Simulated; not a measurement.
## ZrPbO3 (model cell, started as cubic perovskite with Zr in the octahedra): a soft mode frozen in

Wanted: the energy along a soft mode of ZrPbO3 (model cell, started as cubic perovskite with Zr in the octahedra) and the structure at the end.

Program: an electronic-structure code. Level of theory: DFT PBEsol, scalar-relativistic, plane waves, PAW; PAW set soft_1. Results are calculated unless marked as measured.

Most raw output is cut from this account.

## 1. Starting point

Symmetry: Pm-3m, No. 221, cubic system. The conventional cell has a = 4.141 Å, b = 4.141 Å, c = 4.141 Å, α = 90.00°, β = 90.00°, γ = 90.00°. Pb has 12 O at 2.93 Å nearest. Nearest to Zr lie 6 O at 2.07 Å. O has 2 Zr at 2.07 Å nearest. Farther neighbours and most contacts between anions are not listed.

## 2. Phonons on a q mesh

The cell comes from relaxations at this level that are not shown. Stability and thermal properties need the whole zone. Linear response on a 2×2×2 q mesh gives force constants as far as a supercell of that size would, and the tensors from the zone-centre run are typed in so that the long-range dipole term is interpolated apart.

File input.yaml:

```yaml
crystal:
  lattice:
    - [4.1411122054, 0.0, 0.0]
    - [0.0, 4.1411122054, 0.0]
    - [0.0, 0.0, 4.1411122054]
  atoms:
    - { symbol: Pb, position: [0.0, 0.0, 0.0] }
    - { symbol: Zr, position: [0.5, 0.5, 0.5] }
    - { symbol: O, position: [0.5, 0.5, 0.0] }
    - { symbol: O, position: [0.5, 0.0, 0.5] }
    - { symbol: O, position: [0.0, 0.5, 0.5] }
kpoints:
  mp_grid: { grid: [12, 12, 12] }
hamiltonian:
  xc: pbesol
  pseudopotentials: { kind: paw, paw: { folder: soft_1 }, xc_functional: pbe }
scf:
  occupations: { method: fixed }
output:
  eigenvalues: true
phonons:
  method: dfpt
  qmesh: [2, 2, 2]
  temperatures: { t_max: 1000, t_step: 50 }
  qpath:
    path:
      - [[0.0, 0.0, 0.0], [0.0, 0.5, 0.0], [0.5, 0.5, 0.0], [0.0, 0.0, 0.0], [0.5, 0.5, 0.5], [0.0, 0.5, 0.0]]
      - [[0.5, 0.5, 0.5], [0.5, 0.5, 0.0]]
    npoints: 10
  non_analytic_term:
    high_frequency_dielectric_tensor: [[6.951, 0.0, 0.0], [0.0, 6.951, 0.0], [0.0, 0.0, 6.951]]
    born_effective_charges:
      - { species: Pb, tensor: [[3.9139, 0.0, 0.0], [0.0, 3.9139, 0.0], [0.0, 0.0, 3.9139]] }
      - { species: Zr, tensor: [[5.9277, 0.0, 0.0], [0.0, 5.9277, 0.0], [0.0, 0.0, 5.9277]] }
      - { species: O, tensor: [[-2.4705, 0.0, 0.0], [0.0, -2.4705, 0.0], [0.0, 0.0, -4.9006]] }
      - { species: O, tensor: [[-2.4705, 0.0, 0.0], [0.0, -4.9006, 0.0], [0.0, 0.0, -2.4705]] }
      - { species: O, tensor: [[-4.9006, 0.0, 0.0], [0.0, -2.4705, 0.0], [0.0, 0.0, -2.4705]] }
    source: "zone-centre run at this cell"
```

Command:

```
> dft run input.yaml --threads 8 --pin off --max-ram 16384MiB --backend cpu --events-out ev --progress --plain --runs-dir out
```

Elapsed: 2.7 min, on 8 threads of Arm Neoverse V2, shared host; peak memory 1.8 GiB.

This step gave:

| Quantity | Value |
| --- | --- |
| gap on the k-mesh | 2.340 eV |
| volume per atom | 14.20 Å³ |
| sum-rule residual before enforcement | 6.10e-5 eV/Å² |
| lowest frequency on the path | -182.4 cm⁻¹ |
| point group | m-3m |
| highest frequency on the path or at a solved wavevector | 834.0 cm⁻¹ |
| highest optical mode at the zone centre (no LO-TO term) | 548.9 cm⁻¹ |
| lowest optical zone-centre mode | -134.3 cm⁻¹ |
| lowest mode on the q mesh (acoustic modes at Γ apart) | -182.4 cm⁻¹ |

Frequencies (cm⁻¹) solved at each irreducible wavevector; negative means imaginary. Frequencies by wavevector, by row:

```
q in reciprocal lattice units  star  mode 1  mode 2  mode 3  mode 4  mode 13  mode 14  mode 15
                        0 0 0     1  -134.3  -134.3  -134.3       0    548.9    548.9    548.9
                     0 0 -0.5     3   -54.8   -54.8    53.6    53.6    543.7    543.7    748.4
                  0 -0.5 -0.5     3  -176.8   -89.6   -89.6   -15.8    537.2    601.8    803.6
               -0.5 -0.5 -0.5     1  -182.4  -182.4  -182.4     -52    591.7    591.7      834
```

Interpolated from a 2×2×2 q mesh, rough between the solved points, with the LO-TO term (at Γ the limit along the path; where Γ stands inside the path, tables give the limit on arrival). Phonon branches along the path, in cm⁻¹:

```
    point  branch 1  branch 2  branch 3  branch 4  branch 12  branch 13  branch 14  branch 15
        Γ      -134      -134         0         0        323        549        549        684
  halfway       -97       -97        39        39        349        547        547        715
        X       -55       -55        54        54        379        544        544        748
  halfway      -124       -63       -59       -39        368        541        580        771
        M      -177       -90       -90       -16        352        537        602        804
  halfway      -118       -65       -48        10        352        544        572        736
        Γ      -134      -134         0         0        323        549        549        684
  halfway      -107      -107       -84        -5        346        571        571        756
        R      -182      -182      -182       -52        297        592        592        834
  halfway      -127      -119       -77       -45        353        570        582        788
        X       -55       -55        54        54        379        544        544        748
jump to R      -182      -182      -182       -52        297        592        592        834
  halfway      -180      -126      -126       -36        325        571        597        814
        M      -177       -90       -90       -16        352        537        602        804
```

Symmetry leaves 4 wavevectors to solve. The lowest mode among them, the acoustic zeros apart, lies at q = (-0.5, -0.5, -0.5) and is imaginary, 182.4i cm⁻¹, so the energy falls along it.

## 3. The mode frozen in, largest atomic shift 0 Å

The mode followed lies at q = (0, -0.5, -0.5) with frequency 176.8i cm⁻¹, one of the unstable modes though not the softest. At small amplitude the distorted cell has space group no. 127 by a symmetry search on the positions. The undistorted cell that holds it gives the zero of energy on the same k mesh.

System of this step: ZrPbO3 (model cell, started as cubic perovskite with Zr in the octahedra). The structure is cubic, space group Pm-3m (No. 221). The conventional cell has a = 4.141 Å, b = 4.141 Å, c = 4.141 Å, α = 90.00°, β = 90.00°, γ = 90.00°. Nearest to Pb lie 12 O at 2.93 Å. Zr has 6 O at 2.07 Å nearest. O has 2 Zr at 2.07 Å nearest. Nearest to O lie 2 Zr at 2.07 Å. Farther neighbours and most contacts between anions are not listed.

File input.yaml:

```yaml
crystal:
  lattice:
    - [-4.1411122054, 0.0, 0.0]
    - [0.0, -4.1411122054, -4.1411122054]
    - [0.0, -4.1411122054, 4.1411122054]
  atoms:
    - { symbol: Pb, position: [0.0, 0.5, 0.5] }
    - { symbol: Pb, position: [0.0, 0.0, 0.0] }
    - { symbol: Zr, position: [0.5, 0.0, 0.5] }
    - { symbol: Zr, position: [0.5, 0.5, 0.0] }
    - { symbol: O, position: [0.5, 0.25, 0.25] }
    - { symbol: O, position: [0.5, 0.75, 0.75] }
    - { symbol: O, position: [0.5, 0.25, 0.75] }
    - { symbol: O, position: [0.5, 0.75, 0.25] }
    - { symbol: O, position: [0.0, 0.0, 0.5] }
    - { symbol: O, position: [0.0, 0.5, 0.0] }
kpoints:
  mp_grid: { grid: [8, 6, 6] }
hamiltonian:
  xc: pbesol
  pseudopotentials: { kind: paw, paw: { folder: soft_1 }, xc_functional: pbe }
scf:
  occupations: { method: gaussian, width: 0.02 }
output:
  forces: true
  stress: true
  eigenvalues: true
```

The job ended after 2.6 s (8 threads; peak memory 0.79 GiB).

This step gave:

```yaml
pressure: 0.002907 GPa
energy_from_the_undistorted_cell: 0 meV/atom
```

At this level the gap is 2.34 eV on the k-mesh of the self-consistent run, which can miss the band edges.

## 4. The mode frozen in, largest atomic shift 0.45 Å

The atoms are moved along the unstable eigenvector, the largest shift by 0.45 Å, with the cell fixed.

input.yaml, the sections that differ from step 3:

```yaml
crystal:
  lattice:
    - [-4.1411122054, 0.0, 0.0]
    - [0.0, -4.1411122054, -4.1411122054]
    - [0.0, -4.1411122054, 4.1411122054]
  atoms:
    - { symbol: Pb, position: [0.0, 0.5, 0.5] }
    - { symbol: Pb, position: [0.0, 0.0, 0.0] }
    - { symbol: Zr, position: [0.5, 0.0, 0.5] }
    - { symbol: Zr, position: [0.5, 0.5, 0.0] }
    - { symbol: O, position: [0.5, 0.1956667705, 0.1956667705] }
    - { symbol: O, position: [0.5, 0.8043332295, 0.8043332295] }
    - { symbol: O, position: [0.5, 0.3043332295, 0.6956667705] }
    - { symbol: O, position: [0.5, 0.6956667705, 0.3043332295] }
    - { symbol: O, position: [0.0, 0.0, 0.5] }
    - { symbol: O, position: [0.0, 0.5, 0.0] }
# kpoints, hamiltonian, scf, output: as in step 3
```

Run time: 2.9 s. Hardware: 8 threads; peak memory 0.79 GiB; 21 s of CPU time.

Numbers from this step:

```yaml
pressure: -2.508 GPa
gap_on_the_k_mesh: 1.998 eV
energy_from_the_undistorted_cell: -27.52 meV/atom
```

The energy, extrapolated to zero smearing, is -27.52 meV/atom against the undistorted cell.

The run ends at a pressure of -2.51 GPa, with forces up to 0.13 eV/Å.

## 5. Energy along the mode, all amplitudes (two of the runs are shown above)

An imaginary frequency means negative curvature, so the energy should fall and then rise again as anharmonic terms take over.

This step gave:

* depth at the lowest point sampled: 27.52 meV/atom
* largest atomic shift at that point: 0.45 Å

The energy from the parent by largest atomic shift:

```
largest atomic shift (Å)  energy from the parent (meV/atom)
                   0.000                                  0
                   0.040                             -0.585
                   0.080                              -2.29
                   0.140                              -6.67
                   0.220                              -14.6
                   0.320                              -24.4
                   0.450                              -27.5
                   0.600                              0.066
```

Displacement at unit largest shift by atom:

```
atom  x (Å)  y (Å)  z (Å)  size
 Pb1   0.00   0.00   0.00  0.00
 Pb2   0.00   0.00   0.00  0.00
 Zr3   0.00   0.00   0.00  0.00
 Zr4   0.00   0.00   0.00  0.00
  O5   0.00   1.00   0.00  1.00
  O6   0.00  -1.00   0.00  1.00
  O7   0.00   0.00  -1.00  1.00
  O8   0.00   0.00   1.00  1.00
  O9   0.00   0.00   0.00  0.00
 O10   0.00   0.00   0.00  0.00
```

The lowest of the steps tried is at 0.45 Å, 27.5 meV/atom below the parent; the bottom of the well need not coincide with a step.

## 6. Relaxing from the distorted cell

Starting from the lowest point found, all atoms and the cell are let go, so that strain and other modes of the same symmetry can join in.

Changes to input.yaml since step 4:

```diff
@@ -22,3 +22,3 @@
 scf:
-  occupations: { method: gaussian, width: 0.02 }
+  occupations: { method: fixed }
 output:
@@ -27 +27,6 @@
   eigenvalues: true
+relax:
+  adjacent_minimum: "off"
+  f_tol: 0.002
+  max_steps: 120
+  cell: { stress_tol: 0.03 }
```

The job ended after 23 s (8 threads; peak memory 0.82 GiB; 2.9 min of CPU time).

The steps of the relaxation:

```
step  energy less that of the first step (eV)  largest force component (eV/Å)  pressure (GPa)  volume (Å³)
   1                                   0.0000                          0.1270           -2.51       142.03
   2                                  -0.0546                          0.0272            1.57       138.41
   3                                  -0.0618                          0.0074            0.19       139.47
   4                                  -0.0619                          0.0007            0.01       139.60
  5*                                  -0.0579                          0.0004           -0.04       139.60
   6                                  -0.0579                          0.0053           -0.06       139.60
   7                                  -0.0581                          0.0001            0.00       139.55
  8*                                  -0.0580                          0.0001            0.00       139.55
```

Relaxation steps marked * repeat the geometry before them on a plane-wave basis chosen anew for their cell, so energy and pressure can jump there.

The run keeps the 16 symmetry operations that it works with, so distortions that break them were not tested.

```
     cell as run  before  after  change
           a (Å)   4.141  4.186  +1.1 %
           b (Å)   5.856  5.774  -1.4 %
           c (Å)   5.856  5.774  -1.4 %
volume (Å³/atom)   14.20  13.95  -1.7 %
```

This step gave:

```
pressure          : 0.002017 GPa
gap on the k-mesh : 2.038 eV
volume per atom   : 13.95 Å³
```

The distorted start has space group P4/mbm; the relaxation ends in P4/mbm.

## 7. The new phase in its own primitive cell

The relaxed structure is symmetrised, reduced to its primitive cell and relaxed tightly, as its phonons need.

File input.yaml:

```yaml
crystal:
  lattice:
    - [5.7736057565, 0.0, 0.0]
    - [0.0, 5.7736057565, 0.0]
    - [0.0, 0.0, 4.1862639822]
  atoms:
    - { symbol: Pb, position: [0.5, 0.0, 0.0] }
    - { symbol: Pb, position: [0.0, 0.5, 0.0] }
    - { symbol: Zr, position: [0.0, 0.0, 0.5] }
    - { symbol: Zr, position: [0.5, 0.5, 0.5] }
    - { symbol: O, position: [0.1956181689, 0.6956181689, 0.5] }
    - { symbol: O, position: [0.8043818311, 0.3043818311, 0.5] }
    - { symbol: O, position: [0.3043818311, 0.1956181689, 0.5] }
    - { symbol: O, position: [0.6956181689, 0.8043818311, 0.5] }
    - { symbol: O, position: [0.0, 0.0, 0.0] }
    - { symbol: O, position: [0.5, 0.5, 0.0] }
kpoints:
  mp_grid: { grid: [6, 6, 8] }
hamiltonian:
  xc: pbesol
  pseudopotentials: { kind: paw, paw: { folder: soft_1 }, xc_functional: pbe }
scf:
  occupations: { method: fixed }
output:
  forces: true
  stress: true
  eigenvalues: true
relax:
  adjacent_minimum: "off"
  f_tol: 0.001
  max_steps: 60
  cell: { stress_tol: 0.01 }
```

Wall time 6.5 s (8 threads); peak memory 0.8 GiB; 48 s of CPU time.

Little changed from the start: no atom moved by 0.005 Å and no cell edge by 0.1 %.

Numbers from this step:

```
pressure           : 0.002020 GPa
direct gap on mesh : 2.190 eV
```

The largest force component left is 0.038 meV/Å and the pressure is 0.002 GPa, within the tolerances set. The cell now holds 13.95 Å³/atom.

## 8. The phases reached

The phases reached along the modes that were followed are set side by side.

Energies are those of the first relaxation, on the mesh of the frozen mode; space group, volume and gap are those of the last relaxation. Phases, by row:

```
                   mode frozen in  space group  energy from parent (meV/atom)  volume (Å³/atom)  gap on mesh (eV)  lowest zone-centre optical mode (cm⁻¹)  largest shift (Å)
                           parent        Pm-3m                              0              14.2              2.34                                       –                  –
q = (-0.5, -0.5, -0.5), 182i cm⁻¹       I4/mcm                         -37.59             13.93             2.046                                   -97.2              0.456
q = (-0.5, -0.5, -0.5), 182i cm⁻¹         R-3c                         -43.29             13.95             2.691                                   -78.9               0.39
q = (-0.5, -0.5, -0.5), 182i cm⁻¹         Imma                         -46.33             13.95             2.052                                   -58.4              0.455
   q = (0, -0.5, -0.5), 177i cm⁻¹       P4/mbm                         -33.32             13.95             2.038                                       –              0.444
```

## 9. Outcome

```
unstable mode of the parent                                                      : q = (0, -0.5, -0.5), 177i cm⁻¹
depth at the lowest point sampled                                                : 27.5 meV/atom
largest atomic shift at that point                                               : 0.45 Å
space group reached (within 0.01 Å)                                              : P4/mbm
energy gained over the parent (first relaxation, on the mesh of the frozen mode) : 33.3 meV/atom
volume per atom, phase reached                                                   : 14.0 Å³
gap on the k-mesh, phase reached                                                 : 2.04 eV
```

What this shows: Along this mode the structure falls into P4/mbm, 33.3 meV/atom below the parent. At the parent's cell the well is 27.52 meV/atom deep on the steps tried, with its lowest point at a shift of 0.45 Å. Relaxing atoms and cell changes the gain by +5.80 meV/atom against the lowest step (energies at zero smearing). The modes of the phase reached were not computed on this path. Of the 4 patterns followed to their end from this parent, this one ends 13.0 meV/atom above the lowest, Imma. Each path keeps the symmetry of its pattern, so a lower phase may lie along a pattern not tried. The q mesh stands for a supercell only 8.3 Å across, so branches between the solved wavevectors are rough. Spin-orbit coupling is left out, which can matter for the heavy elements here. The PAW files were made for PBE and serve the other functionals too. The starting cell was built on a prototype and not taken from a measurement, so the phase need not exist.

[Logs are printed without paths, hosts, clocks, repeated set-up lines and the standing remarks that a program may print on its own settings, such as how far it seeks lower states.]

[Hosts, paths, dates, database ids (printed as entryN), source tags and the programs' standing remarks are cut or masked in the printed files.]
